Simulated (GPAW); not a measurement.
## CaSe (honeycomb monolayer): G0W0 on several meshes in GPAW

Wanted: mesh dependence and cost of G0W0 for CaSe (honeycomb monolayer).

Calculated with GPAW 26.7.0; LDA and many-body steps on it, plane waves.

## (1) The starting structure

The cell holds 2 atoms: 1 Ca and 1 Se. Its edges and angles: a = 4.683 Å, b = 4.683 Å, c = 11.400 Å, α = 90.0°, β = 90.0°, γ = 120.0°. Vacuum lies along c.

As a file:

```
Ca Se
1.0
     4.68315    0.00000    0.00000
    -2.34157    4.05572    0.00000
     0.00000    0.00000   11.40000
Ca Se
1 1
Cartesian
  0.0000 2.7038 5.6868
  2.3416 1.3519 5.7135
```

The structure was relaxed with LDA. The runs that relaxed it are not among those shown.

## (2) Empty states on the mesh, 6×6×1 mesh, 361 bands

This step: GPAW 26.7.0; DFT, LDA, plane waves, PAW.

The sums over transitions need many empty states on a uniform mesh; this step solves for them.

Input file run.py:

```python
import json
import numpy as np
from gpaw.mpi import world
from gpaw import GPAW

calc = GPAW('gs.gpw').fixed_density(kpts={'size': (6, 6, 1), 'gamma': True},
    parallel={'domain': 1, 'band': 1},
    txt='nscf.txt')
calc.diagonalize_full_hamiltonian(nbands=361)
calc.write('full.gpw', mode='all')
res = {}
kpts = calc.get_ibz_k_points()
res['kpts'] = kpts
res['eigenvalues'] = [calc.get_eigenvalues(kpt=k) for k in range(len(kpts))]
res['n_electrons'] = calc.get_number_of_electrons()

if world.rank == 0:
    with open('result.json', 'w') as f:
        json.dump(res, f, default=lambda x: x.tolist())
```

On the command line:

```bash
mpirun -n 7 gpaw python run.py
```

Numbers of over 12 decimals in the logs are rounded to 6 here.

The program printed:

```text
Diagonalizing LCAO Hamiltonian
Converting LCAO to pw mode
convergence criteria:
- Maximum integral of absolute [eigenst]ate change: 4e-08 eV^2 / valence electron
maximum number of iterations: 100

SCF iterations
|iter     |     time |      energy | eigst |  dens |
|iter:   1|  |             | +2.03 |       |
|iter:   2|  |             | +0.63 |       |
|iter:   3|  |             | -0.18 |       |
[...]
|iter:  42|  |             | -7.10 |       |
|iter:  43|  |             | -7.27 |       |
|iter:  44|  |             | -7.45c|       |
SCF steps: 44
  __  _  _
 | _ |_)|_||  |
 |__||  | ||/\| - 26.7.0

Input parameters:
  mode=PW(ecut=450.000000),
  convergence={'density': 1e-06, 'bands': -3},
  gpts=array([24, 24, 56]),
  kpts=MonkhorstPack(size=(6, 6, 1), gamma=True),
  maxiter=100,
  nbands=15,
  occupations=Occupations(name='fermi-dirac', width=0.001, fixmagmom=False),
  parallel={'domain': 1, 'band': 1},
  xc=XC(name='LDA')
Matrix size: 4641x4641
# Writing to full.gpw (mode='all')
  [... matrices ...]

timing:  # [seconds]
  Total: 125.009  # ━━━━━━━━━━━━━━━━━━━━━━━━━━━━━━━━━━━━━━━━━━━━━━━━━━━━━━━━━
```

The job ended after 2.2 min (7 MPI ranks of Arm Neoverse V1, shared host; peak memory 11 GiB; 15 min of CPU time).

Numbers from this step:

| Item | Value |
| --- | --- |
| gap | 2.992 eV |
| k of the valence top | 0.3333, 0.3333, 0 |
| k of the conduction bottom | 0, 0, 0 |
| least direct gap | 3.152 eV |
| k points computed | 7 |
| lowest point of the top converged band, above the valence top | 80.5112 eV |

On this mesh the gap is 2.992 eV.

## (3) 6×6×1

G0W0 replaces the xc potential by the self-energy, built once from these orbitals. Only a window of levels is corrected, while the sums run over the empty bands that the input names.

This step: G0W0 on LDA, plane waves, PAW.

Input file run.py:

```python
import json
import numpy as np
from gpaw.mpi import world
from gpaw.response.g0w0 import G0W0

gw = G0W0('full.gpw',
    filename='gw',
    kpts=[0, 4],
    bands=(6, 10),
    ecut=48,
    nbands=163,
    truncation='2D',
    integrate_gamma='sphere',
    q0_correction=True,
    frequencies={'type': 'nonlinear', 'domega0': 0.15, 'omega2': 15.0},
    eta=0.1,
    nblocksmax=True)
gw.calculate()
res = {mode: {k: v for k, v in r.items() if k != 'sigma_eskwn'}
       for mode, r in gw.all_results.items()}

if world.rank == 0:
    with open('result.json', 'w') as f:
        json.dump(res, f, default=lambda x: x.tolist())
```

On the command line:

```bash
mpirun -n 8 gpaw python run.py
```

The program printed:

```text
Using integrator: PointIntegrator
NonLinearFrequencyDescriptor(from 0.000 to 87.934 eV, 172 points)
Nonperiodic BCs:  [False False  True]
Using integrator: PointIntegrator
NonLinearFrequencyDescriptor(from 0.000 to 87.934 eV, 172 points)
Nonperiodic BCs:  [False False  True]
Applying analytical 2D correction to W:
    Evaluating Gamma point contribution to W on a 15x15x1 grid
  ___  _ _ _
 |   || | | |
 | | || | | |
 |__ ||_____|
 |___|

BZ k-points: Symmetries present (total): 6

  [... matrices ...]
36 k-points: 6 x 6 x 1 Monkhorst-Pack grid + [1/12,1/12,0.000000]
7 k-points in the irreducible part of the Brillouin zone
       k-points in crystal coordinates                weights
   0:     0.00000000    0.00000000    0.00000000          1/36
   1:     0.16666667    0.00000000    0.00000000          6/36
   2:     0.33333333   -0.16666667    0.00000000          6/36
   3:     0.33333333    0.00000000    0.00000000          6/36
   4:     0.33333333    0.33333333    0.00000000          2/36
   5:     0.50000000    0.33333333    0.00000000         12/36
   6:     0.50000000    0.50000000    0.00000000          3/36

Distributing spins, k-points and bands (1 x 2 x 4) over 1 process
Number of blocks: 8

Quasi particle states:
k-points (IBZ indices): [0, 4]
Band range: (6, 10)
  [... matrices ...]
Computational parameters:
Plane wave cut-off: 48 eV
Number of bands: 163
Coulomb cutoff: 2D
Broadening: 0.1 eV

fxc modes: GW
Kernel: RPA
Using full-frequency real axis integration
Summing all q:

Calculating screened Coulomb potential
2D Coulomb truncation
NonLinearFrequencyDescriptor(from 0.000 to 87.934 eV, 172 points)
Removing empty qpoint cache files...

Calculating chi0 body with:
    Ground state adapter containing:
    Number of spins: 1
    Number of kpoints: 36
    Number of irreducible kpoints: 7
    Number of completely occupied states: 8
    Number of partially occupied states: 8
    Occupied states memory: 3.9375 M / cpu

    Linear response parametrization:
    q_c: [1.3877787807814457e-17, 1.3877787807814457e-17, 0.0]
    Number of frequency points: 172
    Planewave cutoff: 48.0
    Number of bands: 163
    Number of planewaves: 175
    Broadening (eta): 0.1
    comm.size: 8
    kncomm.size: 1
    blockcomm.size: 8

    Memory estimate of potentially large arrays:
        chi0_wGG: 10.046959 M / cpu
Integrating chi0 body.

Symmetries of q_c:
    Direct symmetries (Uq -> q): 6
    Indirect symmetries (TUq -> q): 6
In total 12 allowed symmetries.

  [... matrices ...]
7 groups of equivalent kpoints. 80.555556% reduction.

Integral kind: spectral function
Integrating chi0 head and wings.

Symmetries of q_c:
    Direct symmetries (Uq -> q): 6
    Indirect symmetries (TUq -> q): 6
In total 12 allowed symmetries.

  [... matrices ...]
7 groups of equivalent kpoints. 80.555556% reduction.

Integral kind: spectral function wings

Calculating chi0 body with:
    Ground state adapter containing:
    Number of spins: 1
    Number of kpoints: 36
    Number of irreducible kpoints: 7
    Number of completely occupied states: 8
    Number of partially occupied states: 8
[... the further q-points ...]

Results:
f:      Occupation numbers
eps:     KS-eigenvalues [eV]
vxc:     KS vxc [eV]
exx:     Exact exchange [eV]
sigma:   Self-energies [eV]
dsigma:  Self-energy derivatives
Z:       Renormalization factors
qp:      QP-energies [eV]

k-point 0 (0): (0.000, 0.000, 0.000)                GW
band       f     eps     vxc     exx   sigma  dsigma       Z      qp
                                                                   GW
   6   1.000  -3.796 -14.434 -17.071   1.371  -0.317   0.759  -4.757
   7   1.000  -3.432 -11.933 -14.916   1.243  -0.317   0.759  -4.753
   8   0.000  -0.280  -6.360  -2.853  -2.088  -0.188   0.842   0.916
   9   0.000   1.737 -11.291  -5.859  -2.813  -0.264   0.791   3.808

k-point 1 (4): (0.333, 0.333, 0.000)                GW
band       f     eps     vxc     exx   sigma  dsigma       Z      qp
                                                                   GW
   6   1.000  -3.804 -13.411 -16.457   1.429  -0.303   0.767  -5.046
   7   1.000  -3.271 -12.866 -15.595   1.194  -0.276   0.783  -4.473
   8   0.000   0.565 -12.874  -7.082  -2.803  -0.256   0.796   2.944
   9   0.000   0.824 -11.309  -5.550  -2.898  -0.259   0.794   3.095
```

It took 43 s on 8 MPI ranks; peak memory 2.9 GiB; 5.5 min of CPU time.

Numbers from this step:

- G0W0 gap on the points computed: 5.389 eV
- least direct G0W0 gap on the computed points: 5.669 eV
- Z at the valence top: 0.7834
- Z at the conduction bottom: 0.8420
- starting gap on the mesh: 2.992 eV
- k of the valence top: 0.3333, 0.3333, 0
- k of the conduction bottom: 0, 0, 0

The gap on the mesh goes from 2.99 eV to 5.39 eV, a correction of +2.40 eV.

## (4) Empty states on the mesh, 3×3×1 mesh, 173 bands

This step: DFT, LDA, plane waves, PAW.

Input file run.py:

```python
import json
import numpy as np
from gpaw.mpi import world
from gpaw import GPAW

calc = GPAW('gs.gpw').fixed_density(kpts={'size': (3, 3, 1), 'gamma': True},
    nbands=201,
    convergence={'bands': 173},
    txt='nscf.txt')
calc.write('full.gpw', mode='all')
res = {}
kpts = calc.get_ibz_k_points()
res['kpts'] = kpts
res['eigenvalues'] = [calc.get_eigenvalues(kpt=k) for k in range(len(kpts))]
res['n_electrons'] = calc.get_number_of_electrons()

if world.rank == 0:
    with open('result.json', 'w') as f:
        json.dump(res, f, default=lambda x: x.tolist())
```

On the command line:

```bash
mpirun -n 8 gpaw python run.py
```

The program printed:

```text
Diagonalizing LCAO Hamiltonian
Converting LCAO to pw mode
convergence criteria:
- Maximum integral of absolute [eigenst]ate change: 4e-08 eV^2 / valence electron
maximum number of iterations: 100

SCF iterations
|iter     |     time |      energy | eigst |  dens |
|iter:   1|  |             | +4.46 |       |
|iter:   2|  |             | +3.21 |       |
|iter:   3|  |             | +2.09 |       |
[...]
|iter:  13|  |             | -6.51 |       |
|iter:  14|  |             | -7.16 |       |
|iter:  15|  |             | -7.40c|       |
SCF steps: 15
  __  _  _
 | _ |_)|_||  |
 |__||  | ||/\| - 26.7.0

Input parameters:
  mode=PW(ecut=450.000000),
  convergence={'bands': 173},
  gpts=array([24, 24, 56]),
  kpts=MonkhorstPack(size=(3, 3, 1), gamma=True),
  maxiter=100,
  nbands=201,
  occupations=Occupations(name='fermi-dirac', width=0.001, fixmagmom=False),
  parallel={},
  xc=XC(name='LDA')
# Writing to full.gpw (mode='all')
  [... matrices ...]

timing:  # [seconds]
  Total: 0.089  # ━━━━━━━━━━━━━━━━━━━━━━━━━━━━━━━━━━━━━━━━━━━━━━━━━━━━━━━━━━━
```

Elapsed: 38 s, on 8 MPI ranks; peak memory 1.3 GiB.

Numbers from this step:

```
gap                                                           : 2.992 eV
k of the valence top                                          : 0.3333, 0.3333, 0
k of the conduction bottom                                    : 0, 0, 0
least direct gap                                              : 3.152 eV
k points computed                                             : 3
lowest point of the top converged band, above the valence top : 48.53 eV
```

On this mesh the gap is 2.992 eV.

## (5) 3×3×1

This step: G0W0 on LDA, plane waves, PAW.

Input file run.py:

```python
import json
import numpy as np
from gpaw.mpi import world
from gpaw.response.g0w0 import G0W0

gw = G0W0('full.gpw',
    filename='gw',
    kpts=[0, 2],
    bands=(6, 10),
    ecut=48,
    nbands=163,
    truncation='2D',
    integrate_gamma='sphere',
    q0_correction=True,
    frequencies={'type': 'nonlinear', 'domega0': 0.15, 'omega2': 15.0},
    eta=0.1,
    nblocksmax=True)
gw.calculate()
res = {mode: {k: v for k, v in r.items() if k != 'sigma_eskwn'}
       for mode, r in gw.all_results.items()}

if world.rank == 0:
    with open('result.json', 'w') as f:
        json.dump(res, f, default=lambda x: x.tolist())
```

On the command line:

```bash
mpirun -n 8 gpaw python run.py
```

The program printed:

```text
Using integrator: PointIntegrator
NonLinearFrequencyDescriptor(from 0.000 to 87.934 eV, 172 points)
Nonperiodic BCs:  [False False  True]
Using integrator: PointIntegrator
NonLinearFrequencyDescriptor(from 0.000 to 87.934 eV, 172 points)
Nonperiodic BCs:  [False False  True]
Applying analytical 2D correction to W:
    Evaluating Gamma point contribution to W on a 31x31x1 grid
  ___  _ _ _
 |   || | | |
 | | || | | |
 |__ ||_____|
 |___|

BZ k-points: Symmetries present (total): 6

  [... matrices ...]
9 k-points: 3 x 3 x 1 Monkhorst-Pack grid
3 k-points in the irreducible part of the Brillouin zone
       k-points in crystal coordinates                weights
   0:     0.00000000    0.00000000    0.00000000          1/9
   1:     0.33333333    0.00000000    0.00000000          6/9
   2:     0.33333333    0.33333333    0.00000000          2/9

Distributing spins, k-points and bands (1 x 2 x 4) over 1 process
Number of blocks: 8

Quasi particle states:
k-points (IBZ indices): [0, 2]
Band range: (6, 10)
  [... matrices ...]
Computational parameters:
Plane wave cut-off: 48 eV
Number of bands: 163
Coulomb cutoff: 2D
Broadening: 0.1 eV

fxc modes: GW
Kernel: RPA
Using full-frequency real axis integration
Summing all q:

Calculating screened Coulomb potential
2D Coulomb truncation
NonLinearFrequencyDescriptor(from 0.000 to 87.934 eV, 172 points)
Removing empty qpoint cache files...

Calculating chi0 body with:
    Ground state adapter containing:
    Number of spins: 1
    Number of kpoints: 9
    Number of irreducible kpoints: 3
    Number of completely occupied states: 8
    Number of partially occupied states: 8
    Occupied states memory: 3.9375 M / cpu

    Linear response parametrization:
    q_c: [0.0, 0.0, 0.0]
    Number of frequency points: 172
    Planewave cutoff: 48.0
    Number of bands: 163
    Number of planewaves: 175
    Broadening (eta): 0.1
    comm.size: 8
    kncomm.size: 1
    blockcomm.size: 8

    Memory estimate of potentially large arrays:
        chi0_wGG: 10.046959 M / cpu
Integrating chi0 body.

Symmetries of q_c:
    Direct symmetries (Uq -> q): 6
    Indirect symmetries (TUq -> q): 6
In total 12 allowed symmetries.

  [... matrices ...]
3 groups of equivalent kpoints. 66.666667% reduction.

Integral kind: spectral function
Integrating chi0 head and wings.

Symmetries of q_c:
    Direct symmetries (Uq -> q): 6
    Indirect symmetries (TUq -> q): 6
In total 12 allowed symmetries.

  [... matrices ...]
3 groups of equivalent kpoints. 66.666667% reduction.

Integral kind: spectral function wings

Calculating chi0 body with:
    Ground state adapter containing:
    Number of spins: 1
    Number of kpoints: 9
    Number of irreducible kpoints: 3
    Number of completely occupied states: 8
    Number of partially occupied states: 8
    Occupied states memory: 3.9375 M / cpu

[... the further q-points ...]

Results:
f:      Occupation numbers
eps:     KS-eigenvalues [eV]
vxc:     KS vxc [eV]
exx:     Exact exchange [eV]
sigma:   Self-energies [eV]
dsigma:  Self-energy derivatives
Z:       Renormalization factors
qp:      QP-energies [eV]

k-point 0 (0): (0.000, 0.000, 0.000)                GW
band       f     eps     vxc     exx   sigma  dsigma       Z      qp
                                                                   GW
   6   1.000  -3.796 -14.434 -17.108   1.323  -0.322   0.757  -4.819
   7   1.000  -3.432 -11.933 -14.915   1.179  -0.271   0.787  -4.851
   8   0.000  -0.280  -6.360  -2.826  -2.120  -0.173   0.852   0.926
[...]
k-point 1 (2): (0.333, 0.333, 0.000)                GW
band       f     eps     vxc     exx   sigma  dsigma       Z      qp
                                                                   GW
[...]
8   0.000   0.565 -12.874  -7.096  -2.736  -0.207   0.828   3.084
   9   0.000   0.824 -11.309  -5.546  -2.841  -0.234   0.811   3.192
```

Wall time 21 s (8 MPI ranks); peak memory 2.5 GiB.

This step gave:

| Item | Value |
| --- | --- |
| G0W0 gap on the points computed | 5.449 eV |
| least direct G0W0 gap on the computed points | 5.745 eV |
| Z at the valence top | 0.7879 |
| Z at the conduction bottom | 0.8523 |
| starting gap on the mesh | 2.992 eV |
| k of the valence top | 0.3333, 0.3333, 0 |
| k of the conduction bottom | 0, 0, 0 |

Against G0W0 in GPAW (6×6×1 mesh, 163 bands, screening to 48 eV, full frequency, Hilbert transform), the gap moves by +0.059 eV.

## (6) Side by side

Times are wall times on 8 MPI ranks of Arm Neoverse V1, shared host. The host was busy with other work, so they are no guide to cost.

```
  run   mesh  bands  screening cutoff (eV)  DFT gap (eV)  gap on the mesh (eV)  direct (eV)  time
6×6×1  6×6×1    163                     48         2.992                 5.389        5.669  43 s
3×3×1  3×3×1    163                     48         2.992                 5.449        5.745  21 s
```

## (7) What came out

| Item | Value |
| --- | --- |
| 6×6×1 | 5.389 eV |
| 3×3×1 | 5.449 eV |
| known limits | not at the basis limit; no spin-orbit coupling |

What this shows: 3×3×1: +0.059 eV against 6×6×1. Bands and cutoff are finite, so the gap is not at the basis limit. The miss can reach some tenths of an eV and take either sign; the mesh is an error of its own. These stock PAW sets were not made for GW; the filled d or f shell of Se lies in the frozen core, which bears on start and correction. In the G0W0 runs levels were corrected at 2 k points alone, so a gap called «on the mesh» is the least over those, and an edge elsewhere would be missed. The many-body steps are scalar-relativistic: spin-orbit coupling is not in them.

[Paths, hosts, dates, memory and timing lines, banners, echoed tables and standing remarks are left out of the program output.]

[Logs are printed without paths, hosts, clocks, repeated set-up lines and the standing remarks that a program may print on its own settings, such as how far it seeks lower states.]

[Runs of the session that timed out or met a known fault of the program may be left out.]

[Hosts, paths, dates, database ids (printed as entryN), source tags and the programs' standing remarks are cut or masked in the printed files.]
